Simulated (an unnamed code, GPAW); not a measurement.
# La/Au(100): simulated STM images, part 2 of 3

What would a tunnelling microscope show on La/Au(100)?

GPAW 26.7.0 and the unnamed code; unnamed-code plane waves; slab in vacuum with a dipole correction, relaxation; PAW set soft_1 (the session's first sound run).

So far, lower work function (eV): step 2 (relaxing the atoms) 5.07.

### 3. The slab's potential

With the geometry fixed, the planar mean of the potential gives the vacuum level on each side.

This step: GPAW, PAW setups; slab in vacuum (GPAW 26.7.0).

The input, run.py:

```python
import json
import numpy as np
from ase import Atoms
from ase.dft.stm import STM
from gpaw import GPAW, PW

slab = Atoms(
    ['Au', 'Au', 'Au', 'Au', 'Au', 'Au', 'Au', 'Au', 'Au', 'Au', 'Au', 'Au', 'Au', 'Au', 'Au', 'Au', 'La', 'La'],
    positions=[
        [1.44250, 1.44250, 9.00000],
        [0.00000, 0.00000, 11.04000],
        [1.44250, 1.44250, 13.08000],
        [0.00000, -0.00000, 15.33354],
        [1.44250, 4.32749, 9.00000],
        [0.00000, 2.88500, 11.04000],
        [1.44250, 4.32749, 13.08000],
        [0.00000, 2.88500, 15.33354],
        [4.32749, 1.44250, 9.00000],
        [2.88500, 0.00000, 11.04000],
        [4.32749, 1.44250, 13.08000],
        [2.88500, 0.00000, 15.33354],
        [4.32749, 4.32749, 9.00000],
        [2.88500, 2.88500, 11.04000],
        [4.32749, 4.32749, 13.08000],
        [2.88500, 2.88500, 15.33354],
        [1.44250, 1.44250, 17.55387],
        [4.32749, 4.32749, 17.55387]],
    cell=[[5.76999, 0.0, 0.0], [0.0, 5.76999, 0.0], [0.0, 0.0, 27.08803]],
    pbc=[True, True, False])

slab.calc = GPAW(mode=PW(400), xc='PBE', kpts={'size': (6, 6, 1), 'gamma': True},
                 occupations={'name': 'fermi-dirac', 'width': 0.1}, nbands='160%',
                 convergence={'density': 1e-05}, maxiter=200,
                 poissonsolver={'dipolelayer': 'xy'},
                 symmetry={'tolerance': 1e-3}, txt='slab.txt')
result = {}
energy = slab.get_potential_energy()
fermi = slab.calc.get_fermi_level()
v = slab.calc.get_electrostatic_potential().mean((0, 1)) - fermi
n = slab.calc.get_pseudo_density().mean((0, 1))
L = slab.cell[2, 2]
z = np.arange(len(v)) * L / len(v)
low, high = slab.positions[:, 2].min(), slab.positions[:, 2].max()
below, above = np.interp([low - 6.8, high + 6.8], z, v)
slopes = [np.interp(x, z, np.gradient(v, z)) for x in (low - 6.8, high + 6.8)]
eps = np.array([[slab.calc.get_eigenvalues(k, s) for k in range(len(slab.calc.get_ibz_k_points()))]
                for s in range(slab.calc.get_number_of_spins())]) - fermi
top, bottom = eps[eps < 0].max(), eps[eps > 0].min()
dipole = slab.get_dipole_moment()[2]
print(f'energy {energy:.4f} eV, Fermi level {fermi:.4f} eV, dipole {dipole:.5f} e A')
print(f'potential 6.8 A off the faces, from the Fermi level: lower {below:.4f} eV, upper {above:.4f} eV')
print(f'slope of the potential there: lower {slopes[0]:.5f}, upper {slopes[1]:.5f} eV/A')
print(f'nearest levels on the mesh: {top:.4f} and {bottom:.4f} eV')
print('magnetic moment', round(slab.get_magnetic_moment(), 3))
result.update(energy=energy, fermi=fermi, dipole=dipole, below=below, above=above, slopes=slopes, edges=[top, bottom],
              z=z.tolist(), v=v.tolist(), n=n.tolist(), positions=slab.positions.tolist(),
              forces=slab.get_forces(apply_constraint=False).tolist(), moments=slab.get_magnetic_moments().tolist())

# Images need the states of the whole zone, up to time reversal
slab.calc = slab.calc.fixed_density(symmetry={'point_group': False}, txt='states.txt', nbands='250%',
                                    convergence={'bands': 'CBM+1.3'})
stm = STM(slab)
result['stm'] = []
for bias in [-1.0, 1.0]:
    height = high + 3.5
    current = stm.get_averaged_current(bias, height)
    x, y, h = stm.scan(bias, current)
    i, f = divmod(height / L * stm.ldos.shape[2], 1)
    I = abs((1 - f) * stm.ldos[:, :, int(i)] + f * stm.ldos[:, :, int(i) + 1])
    print(f'bias {bias} V: mean current at 3.5 A {current:.4e}, corrugation {np.ptp(h):.4f} A')
    result['stm'].append(dict(bias=bias, current=current, h=(h - high).tolist(), I=I.tolist()))
json.dump(result, open('result.json', 'w'))
```

Command:

```console
$ OMP_NUM_THREADS=1 OPENBLAS_NUM_THREADS=1 python run.py
```

Log:

```text
energy -57.4312 eV, Fermi level 1.4526 eV, dipole 0.39881 e A
potential 6.8 A off the faces, from the Fermi level: lower 5.0621 eV, upper 2.8883 eV
slope of the potential there: lower 0.00002, upper 0.00031 eV/A
nearest levels on the mesh: -0.0139 and 0.0013 eV
magnetic moment 0.0
bias -1.0 V: mean current at 3.5 A 4.2297e-04, corrugation 0.2126 A
bias 1.0 V: mean current at 3.5 A 1.8070e-03, corrugation 0.0479 A
```

Numbers from this step:

```yaml
dipole_along_the_normal: 0.3988 e·Å
levels_nearest_the_fermi_level_on_the_mesh: -0.01388, 0.001256 eV from the Fermi level
upper_work_function: 2.888 eV
lower_work_function: 5.062 eV
corrugation_minus_1: 0.2126 Å
corrugation_1: 0.04791 Å
```

The electrostatic potential energy of an electron (without an applied field's), less the Fermi level, planar mean oscillates, so the rows of the table below give means over windows of 2.22 Å about each position, cut where the curve ends. Its maxima inside the range that stand out by 2 % of the span (Å: eV): 3.5: 5.06, 10.0: -1.49, 12.0: -1.61, 14.2: -0.00701, 16.5: -0.970. Its minima: 9.0: -19.5, 11.1: -20.0, 13.1: -19.8, 15.4: -19.9, 17.6: -20.7.

Table of electrostatic potential energy of an electron (without an applied field's), less the Fermi level, planar mean by z; means over each step:

```tsv
z (Å)	electrostatic potential energy of an electron (without an applied field's), less the Fermi level, planar mean (eV)
1.11	4.97
3.33	5.06
5.55	5.05
7.77	-0.508
9.99	-10.6
12.21	-10.6
14.43	-8.64
16.65	-9.34
18.87	-2.35
21.09	2.78
23.31	2.89
25.53	2.89
```

The pseudo valence density, planar mean oscillates, so the rows of the table below give means over windows of 1 Å about each position, cut where the curve ends. Its maxima inside the range that stand out by 2 % of the span (Å: e/Å³): 9.1: 1.07, 11.1: 1.12, 13.0: 1.09, 15.4: 1.10, 17.1: 0.360, 18.0: 0.348. Its minima: 10.0: 0.339, 12.1: 0.342, 14.3: 0.252, 16.5: 0.227, 17.6: 0.301.

Pseudo valence density, planar mean against z; means over each step:

z (Å), pseudo valence density, planar mean (e/Å³) and a bar:
```
        5       0.00 
        6       0.00 
        7       0.01 
        8       0.22 ########
        9       0.86 ##############################
       10       0.43 ###############
       11       0.87 ##############################
       12       0.43 ###############
       13       0.86 ##############################
       14       0.36 ############
       15       0.75 ##########################
       16       0.51 #################
       17       0.30 ##########
       18       0.28 ##########
       19       0.05 ##
       20       0.01 
       21       0.00 
       22       0.00 
       23       0.00
```

Tip height over the top atom over a1 and a2. Sample bias -1 V, constant current at the mean current 3.5 Å over the top atom.

Ten even steps from '_' (3.35 Å) to '@' (3.57 Å):
```
####%%%%%%%%######%%%%%%########******++++++******####
##%%%%%%%%%%%%%%%%%%%%%%%%####****++==========++++**##
##%%%%%%@@@@@@@@@@@@%%%%%%####**++==----------====++**
##%%%%@@@@@@@@@@@@@@@@%%%%##**++==--::::..::::--==++**
##%%%%@@@@@@@@@@@@@@@@%%%%##**++==--::..____..::--==**
**##%%@@@@@@@@@@@@@@@@%%%%##**++--::..________::--==++
**##%%@@@@@@@@@@@@@@@@%%%%##**++--::..________..--==++
####%%@@@@@@@@@@@@@@@@%%%%##**++==::..______..::--==++
##%%%%@@@@@@@@@@@@@@@@%%%%##**++==--::......::::--==**
##%%%%%%@@@@@@@@@@@@@@%%%%##****++==--::::::----==++**
##%%%%%%%%%%%%%%%%%%%%%%%%####**++++====----====++****
####%%%%%%%%%%%%%%%%%%%%%%######****++++++++++++****##
##################################**************######
########**************################################
####****++++++++++++****######%%%%%%%%%%%%%%%%%%%%%%##
##****++====----====++++**####%%%%%%%%%%%%%%%%%%%%%%%%
##**++==----::::::--==++****##%%%%@@@@@@@@@@@@@@%%%%%%
##**==--::::......::--==++**##%%%%@@@@@@@@@@@@@@@@%%%%
##++==--::..______..::==++**##%%%%@@@@@@@@@@@@@@@@%%##
**++==--..________..::--++**##%%%%@@@@@@@@@@@@@@@@%%##
**++==--::________..::--++**##%%%%@@@@@@@@@@@@@@@@%%##
##**==--::..____..::--==++**##%%%%@@@@@@@@@@@@@@@@%%%%
##**++==--::::..::::--==++**##%%%%@@@@@@@@@@@@@@@@%%%%
##**++====----------==++**####%%%%%%@@@@@@@@@@@@%%%%%%
####**++++==========++****####%%%%%%%%%%%%%%%%%%%%%%%%
######******++++++******########%%%%%%######%%%%%%%%##
############****########################****##########
```
Columns: a1 from 0 to 0.963; rows upwards: a2 from 0 to 0.963.

Local density of states summed over the bias window over a1 and a2. Sample bias -1 V, constant height 3.5 Å over the top atom.

Values in units of 1e-4 arbitrary, 12 rows by 16 columns, each cell a mean:
```
4.4 4.4 4.4 4.5 4.5 4.5 4.4 4.4 4.3 4.2 4.1 4.0 4.0 4.0 4.1 4.3
4.3 4.5 4.6 4.6 4.6 4.6 4.5 4.4 4.3 4.0 3.8 3.7 3.6 3.7 3.9 4.1
4.3 4.5 4.6 4.7 4.7 4.7 4.6 4.4 4.2 3.9 3.7 3.5 3.4 3.6 3.8 4.0
4.3 4.5 4.6 4.7 4.7 4.6 4.6 4.4 4.2 4.0 3.7 3.5 3.5 3.6 3.8 4.1
4.4 4.5 4.5 4.6 4.6 4.5 4.5 4.4 4.3 4.1 3.9 3.8 3.8 3.9 4.0 4.2
4.4 4.4 4.4 4.3 4.3 4.3 4.4 4.4 4.3 4.3 4.2 4.2 4.2 4.2 4.3 4.3
4.3 4.2 4.1 4.0 4.0 4.0 4.2 4.3 4.4 4.4 4.4 4.4 4.4 4.4 4.4 4.4
4.3 4.0 3.8 3.7 3.7 3.7 3.9 4.1 4.3 4.5 4.6 4.6 4.6 4.6 4.5 4.4
4.2 3.9 3.7 3.5 3.4 3.5 3.8 4.1 4.3 4.5 4.6 4.7 4.7 4.7 4.6 4.4
4.2 4.0 3.7 3.5 3.5 3.6 3.8 4.1 4.3 4.5 4.6 4.7 4.7 4.6 4.6 4.4
4.3 4.1 3.9 3.8 3.8 3.9 4.0 4.2 4.3 4.5 4.5 4.6 4.6 4.5 4.5 4.4
4.3 4.3 4.2 4.2 4.2 4.2 4.3 4.3 4.4 4.4 4.4 4.3 4.3 4.4 4.4 4.4
```
Columns: a1 from 0 to 0.963; rows upwards: a2 from 0 to 0.963.

Tip height over the top atom over a1 and a2. Sample bias 1 V, constant current at the mean current 3.5 Å over the top atom.

Ten even steps from '_' (3.472 Å) to '@' (3.520 Å):
```
@@@@@@%%##**********##%%@@@@@@%%##**++++++++++**##%%@@
@@@@%%%%##**++++****##%%@@@@%%%%##**++==--====++**##%%
##%%%%##****++++++**####%%%%####**++==--::::--==++**##
**####****++++++++++**####******++==--::....::--==++**
++******++++======++++******++++==--....____..::--==++
++**++++++====--==++++++**++++==--::..________..::==++
++**++++++==----====++++****++==--::__________..::--++
++****++++========++++++****++++--::..______..::--==++
********++++++==++++**********++==--::..__....--==++++
########**++++++++****########**++==--::::::--==++****
%%%%%%####**++++++**##%%%%%%%%##**++==------==++**####
@@@@@@%%##**********##%%@@@@@@%%##**++++====++**##%%%%
@@@@@@%%****++******##%%@@@@@@@@%%##**++++++++**##%%@@
@@@@%%##**++++++++**##%%@@@@@@@@%%##******++****%%@@@@
@@%%%%##**++======++**##%%@@@@@@%%##**********##%%@@@@
%%####**++==------==++**##%%%%%%%%##**++++++**####%%%%
##****++==--::..::--==++**########****++++++++**######
**++++==--....__..::--==++**********++++==++++++******
++++==--::..______..::--==++****++++++========++++****
++++--::..__________..--==++****++++====----==++++++**
++++==::..________..::--==++++**++++++==--====++++++**
++++==--::..____....--==++++******++++======++++******
****++==--::....::--==++******####**++++++++++****####
####**++==--::::--==++**####%%%%####**++++++****##%%%%
@@%%##**++====--==++**##%%%%@@@@%%##****++++**##%%%%@@
@@@@%%##**++++++++++**##%%@@@@@@%%##**********##%%@@@@
@@@@@@##**++++++++**##%%@@@@@@@@%%##**++++++++**##@@@@
```
Columns: a1 from 0 to 0.963; rows upwards: a2 from 0 to 0.963.

Local density of states summed over the bias window over a1 and a2. Sample bias 1 V, constant height 3.5 Å over the top atom.

Ten even steps from '_' (1.75 × 1e-3 arbitrary) to '@' (1.85 × 1e-3 arbitrary):
```
@@@@@@%%****++++++**##%%@@@@@@%%##**++++====++**##%%@@
@@@@%%%%##**++++++**##%%@@@@%%####++++==----==++**##%%
##%%%%##**++++++++**####%%%%##**++====--::::--==++**##
****##**++++====++++****##****++++--::......::--==++**
++****++++========++++++**++++====::..______..::--==++
++++++++====----====++++++++++==--::__________..::--==
++++++++====----====++++++++++==--..__________..::--==
++++++++++==========++++++++++==--::..________..--==++
++******++++======++++******++++==--::..____..::==++++
########**++++++++++**######****++==--::..::::--==++**
%%%%%%##**++++++++**##%%%%%%%%##**++==------==++++####
@@@@@@%%##**++++++**##%%@@@@@@%%##**++========++**##%%
@@@@@@%%**++++++++**##%%@@@@@@@@%%**++++++++++**##%%@@
@@@@%%##**++++++++++**%%@@@@@@@@%%##**++++++++**%%@@@@
@@%%##**++========++**##%%@@@@@@%%##**++++++**##%%@@@@
%%####++++==------==++**##%%%%%%%%##**++++++++**##%%%%
##**++==--::::..::--==++****######**++++++++++**######
++++++==::..____..::--==++++******++++======++++******
++++==--..________..::--==++++++++++==========++++++++
++==--::..__________..--==++++++++++====----====++++++
++==--::..__________::--==++++++++++====----====++++++
++++==--::..______..::====++++**++++++========++++****
****++==--::......::--++++****##****++++====++++**##**
####**++==--::::--====++**##%%%%####**++++++++**##%%%%
@@%%##**++==----==++++####%%@@@@%%##**++++++**##%%%%@@
@@@@%%##**++====++++**##%%@@@@@@%%##**++++++****%%@@@@
@@@@@@##**++++++++++##%%@@@@@@@@%%##++++++++++**##@@@@
```
Columns: a1 from 0 to 0.963; rows upwards: a2 from 0 to 0.963.

Force by atom:

```tsv
atom	x (eV/Å)	y (eV/Å)	z (eV/Å)	size
Au1	0.000	0.000	-0.500	0.500
Au2	0.000	0.000	-0.083	0.083
Au3	0.000	0.000	0.472	0.472
Au4	0.000	0.000	0.008	0.008
Au5	0.000	0.000	-0.442	0.442
Au6	0.000	0.000	-0.083	0.083
Au7	0.000	0.000	0.521	0.521
Au8	0.000	0.000	0.008	0.008
Au9	0.000	0.000	-0.442	0.442
Au10	0.000	0.000	-0.083	0.083
Au11	0.000	0.000	0.521	0.521
Au12	0.000	0.000	0.008	0.008
Au13	0.000	0.000	-0.500	0.500
Au14	0.000	0.000	-0.083	0.083
Au15	0.000	0.000	0.472	0.472
Au16	0.000	0.000	0.008	0.008
La17	0.000	0.000	0.100	0.100
La18	0.000	0.000	0.100	0.100
```

The potential is flat to 3.1e-4 eV/Å where it is read, so the vacuum is wide enough. The geometry is the other program's minimum; here the largest force on a free atom is 0.100 eV/Å.

(Continued in part 3 of 3.)

[Logs are printed without paths, hosts, clocks, repeated set-up lines and the standing remarks that a program may print on its own settings, such as how far it seeks lower states.]

[Hosts, paths, dates, database ids (printed as entryN), source tags and the programs' standing remarks are cut or masked in the printed files.]
